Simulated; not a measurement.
Records of electronic-structure calculations.

## Ga in Cu(111), 2x2: scattering by a point defect

The cell holds 44 atoms: 43 Cu and 1 Ga. Its edges and angles: a = 5.112 Å, b = 5.112 Å, c = 23.005 Å, α = 86.8°, β = 93.2°, γ = 120.0°. It derives from Cu. Regions: lead, 24 atoms (24 Cu); scattering region, 20 atoms (19 Cu and 1 Ga). The structure is stacked along c, and the current runs across the ab planes.

* method: plane-wave DFT, PBE, PAW files; relaxation with the lead's layers held; PAW set soft_1 (and 2 further levels or steps)
* program: unnamed code
* settings of one run: cutoff 420 eV, 5×5×1 k-mesh, Fermi-Dirac occupations, smearing width 0.1 eV, face Cu(111), defect Ga, site substitutional, lateral cell 2x2, PAW set soft 1
* cost: 3 runs, 10 min in all on 4 threads of Arm Neoverse V2, shared host (the runs of this entry)
* share of channels that pass, rigid: 0.929
* area resistance, rigid: 0.0713 fΩ m²
* resistivity per at.% from the area resistance, times 3/4, rigid: 1.03 µΩ cm
* share of channels that pass, relaxed: 0.891
* area resistance, relaxed: 0.112 fΩ m²
* resistivity per at.% from the area resistance, times 3/4, relaxed: 1.61 µΩ cm

The plane of defects adds 0.11 fΩ m². Scaled to one atomic per cent that is 2.1 µΩ cm as it stands and 1.6 with the factor 3/4 for isotropic scattering on a spherical Fermi surface. These are rough estimates of the dilute value, not bounds. One Ga in each 2x2 cell reflects 11 % of the lead's channels.

[Hosts, paths, dates, database ids (printed as entryN), source tags and the programs' standing remarks are cut or masked in the printed files.]
